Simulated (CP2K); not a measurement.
# NEXAFS of 3-formylpyrrole from linear-response TDDFT, part 3 of 3

Wanted: line positions and strengths at the C K edge of 3-formylpyrrole.

CP2K 2026.2; core excitations of 3-formylpyrrole by linear-response TDDFT with core-valence separation.

So far. Step 2 (Relaxing the start structure): The optimisation converged. Bond lengths (Å): O1–C2 1.233, C2–C3 1.457, C3–C4 1.435, C3–C7 1.396, C4–C5 1.377, C5–N6 1.387, N6–C7 1.363, C–H 1.083 to 1.119, N–H 1.014. Step 4 (GW2X correction, C K edge): Against PBEh(45%) in aug-cc-pVDZ, the leading lines move by +6.59 eV (C2, to 288.19), +5.51 eV (C3, to 287.13), +5.88 eV (C4, to 287.68), +5.70 eV (C5, to 288.44) and +5.65 eV (C7, to 287.50).

## 5. Another functional, C K edge (continued)

Level of this step: core excitations by linear-response TDDFT with core-valence separation, all-electron GAPW, PBE0 (CP2K).

Against PBEh(45%) in aug-cc-pVDZ, the leading lines move by -5.22 eV (C2, to 276.38), -6.25 eV (C3, to 275.37), -5.99 eV (C4, to 275.81), -5.62 eV (C5, to 277.12) and -5.69 eV (C7, to 276.16); the strength of C2's goes from 0.0631 to 0.0475. The next line of C2 over the strength cut lies 3.54 eV higher, against 4.87.

## 6. Another basis, C K edge

Changed: basis from aug-cc-pVDZ to pc-2.

run.inp

```
&GLOBAL
  PROJECT mol
  RUN_TYPE ENERGY
  PRINT_LEVEL LOW
  PREFERRED_DIAG_LIBRARY SCALAPACK
&END GLOBAL
&FORCE_EVAL
  &DFT
    BASIS_SET_FILE_NAME EMSL_BASIS_SETS
    POTENTIAL_FILE_NAME POTENTIAL
    AUTO_BASIS RI_XAS MEDIUM
    CHARGE 0
    &MGRID
      CUTOFF 300
      REL_CUTOFF 50
      NGRIDS 5
    &END MGRID
    &QS
      METHOD GAPW
    &END QS
    &POISSON
      PERIODIC NONE
      PSOLVER WAVELET
    &END POISSON
    &SCF
      SCF_GUESS ATOMIC
      EPS_SCF 1.0E-07
      MAX_SCF 60
    &END SCF
    &XC
      &XC_FUNCTIONAL
        &HYB_GGA_XC_PBEH
          _BETA 0.45
        &END HYB_GGA_XC_PBEH
      &END XC_FUNCTIONAL
      &HF
        FRACTION 0.45
        &MEMORY
          MAX_MEMORY 4800
        &END MEMORY
      &END HF
    &END XC
    &XAS_TDP
      &DONOR_STATES
        DEFINE_EXCITED BY_INDEX
        ATOM_LIST 2 3 4 5 7
        STATE_TYPES 1s 1s 1s 1s 1s
        N_SEARCH 7
        LOCALIZE
      &END DONOR_STATES
      TAMM_DANCOFF T
      N_EXCITED 30
      GRID C 150 200
      &KERNEL
        RI_REGION 3
        &XC_FUNCTIONAL
          &HYB_GGA_XC_PBEH
            _BETA 0.45
          &END HYB_GGA_XC_PBEH
        &END XC_FUNCTIONAL
        &EXACT_EXCHANGE
          FRACTION 0.45
        &END EXACT_EXCHANGE
      &END KERNEL
    &END XAS_TDP
    &LOCALIZE
    &END LOCALIZE
  &END DFT
  &SUBSYS
    &CELL
      ABC 14 14 14
      PERIODIC NONE
    &END CELL
    &TOPOLOGY
      &CENTER_COORDINATES
      &END CENTER_COORDINATES
    &END TOPOLOGY
    &COORD
      O    -2.762910   -1.073108    0.169661
      C    -2.078151   -0.097312   -0.143807
      C    -0.626688   -0.024308   -0.042844
      C     0.207573    1.087780   -0.397786
      C     1.511161    0.723560   -0.144996
      N     1.491422   -0.571489    0.350154
      C     0.212879   -1.039035    0.419524
      H    -2.566129    0.827673   -0.541038
      H    -0.123043    2.041579   -0.795216
      H     2.446392    1.255806   -0.271632
      H     2.314327   -1.098409    0.620364
      H    -0.026835   -2.032737    0.777614
    &END COORD
    &KIND O
      BASIS_SET pc-2
      POTENTIAL ALL
    &END KIND
    &KIND C
      BASIS_SET pc-2
      POTENTIAL ALL
    &END KIND
    &KIND N
      BASIS_SET pc-2
      POTENTIAL ALL
    &END KIND
    &KIND H
      BASIS_SET pc-2
      POTENTIAL ALL
    &END KIND
  &END SUBSYS
&END FORCE_EVAL
```

Run with:

```
> OMP_NUM_THREADS=2 cp2k.psmp -i run.inp -o run.out
```

Numbers of over 12 decimals in the logs are rounded to 6 here.

The log of the run:

```text
 [... SCF ...]
 Total energy:                                              -323.266406
 [...]
  # Start of calculations for donor state of type 1s for atom   4 of kind C
    The following localized MO(s) have been associated with the donor state(s)
    based on the overlap with the components of a minimal STO basis:
                                             Spin   MO index     overlap(sum)
                                                1          6          0.99879
[...]
Mulliken population analysis retricted to the associated MO(s) yields:
                                                  Spin  MO index     charge
                                                     1         7      1.000
    Calculations done:
    First singlet XAS excitation energy (eV):                281.319250
  !===========================================================================!
  !     End of TDDFPT driven X-rays absorption spectroscopy calculations      !
  !===========================================================================!
 ENERGY| Total FORCE_EVAL ( QS ) energy [hartree]           -323.266406
```

Elapsed: 2.5 min, on 2 threads of Arm Neoverse V2, shared host; peak memory 4 GiB; 4.6 min of CPU time.

Against PBEh(45%) in aug-cc-pVDZ, the leading lines move by -0.26 eV (C2, to 281.34), -0.30 eV (C3, to 281.32), -0.25 eV (C4, to 281.55), -0.29 eV (C5, to 282.45) and -0.26 eV (C7, to 281.59); the strength of C2's goes from 0.0631 to 0.0664. The next line of C2 over the strength cut lies 5.16 eV higher, against 4.87.

```
                     atom  energy (eV)  states  strength, one atom
C2 (bonded to C, O and H)       281.34       1              0.0664
                                286.50       1              0.0240
                                286.98       1              0.0037
                                287.84       1              0.0042
       C3 (bonded to 3 C)       281.32       1              0.0165
                                283.79       1              0.0274
                                284.05       1              0.0194
                                286.01       1              0.0079
 C4 (bonded to 2 C and H)       281.55       1              0.0510
                                283.12       1              0.0023
                                284.33       1              0.0138
                                285.03       1              0.0037
C5 (bonded to C, N and H)       282.45       1              0.0552
                                284.73       1              0.0163
                                285.84       1              0.0061
                                287.05       1              0.0084
C7 (bonded to C, N and H)       281.59       1              0.0536
                                285.11       1              0.0130
                                286.29       1              0.0085
                                287.04       1              0.0016
```

## 7. The C K edge level by level

```
           level  exact exchange (%)  C2 (eV)  C3 (eV)  C4 (eV)  C5 (eV)  C7 (eV)
            PBE0                  25   276.38   275.37   275.81   277.12   276.16
       PBEh(45%)                  45   281.60   281.62   281.80   282.74   281.85
PBEh(45%) + GW2X                  45   288.19   287.13   287.68   288.44   287.50
```

Leading lines.

## 8. Summary of results

```json
{
  "C 1s ionisation energy, PBEh(45%) + GW2X": "C2 294.82, C3 291.59, C4 292.05, C5 292.78 and C7 292.93 eV",
  "C K edge, leading lines, PBEh(45%) + GW2X": "C2 288.19 eV, C3 287.13 eV, C4 287.68 eV, C5 288.44 eV and C7 287.50 eV"
}
```

What this shows: At the C K edge the leading line of C2 moves from 276.4 eV (PBE0) to 281.6 eV (PBEh(45%)); with GW2X it lies at 288.2 eV (PBEh(45%)). At PBEh(45%) + GW2X the leading lines run from C3 (bonded to 3 C) to C5 (bonded to C, N and H) over 1.31 eV. Lines are vertical, at one geometry, with no vibrational structure. GW2X ionisation energies and lines can be off by 1 to 2 eV either way, and a good line position may hide errors that cancel. These values hold no scalar relativity, about 0.1 eV for C 1s. Rydberg lines, and the discretised continuum above threshold, depend on the basis and the box.

[Banner, clock and machine lines of the logs are left out without a mark of their own.]

[Logs are printed without paths, hosts, clocks, repeated set-up lines and the standing remarks that a program may print on its own settings, such as how far it seeks lower states.]

[Hosts, paths, dates, database ids (printed as entryN), source tags and the programs' standing remarks are cut or masked in the printed files.]
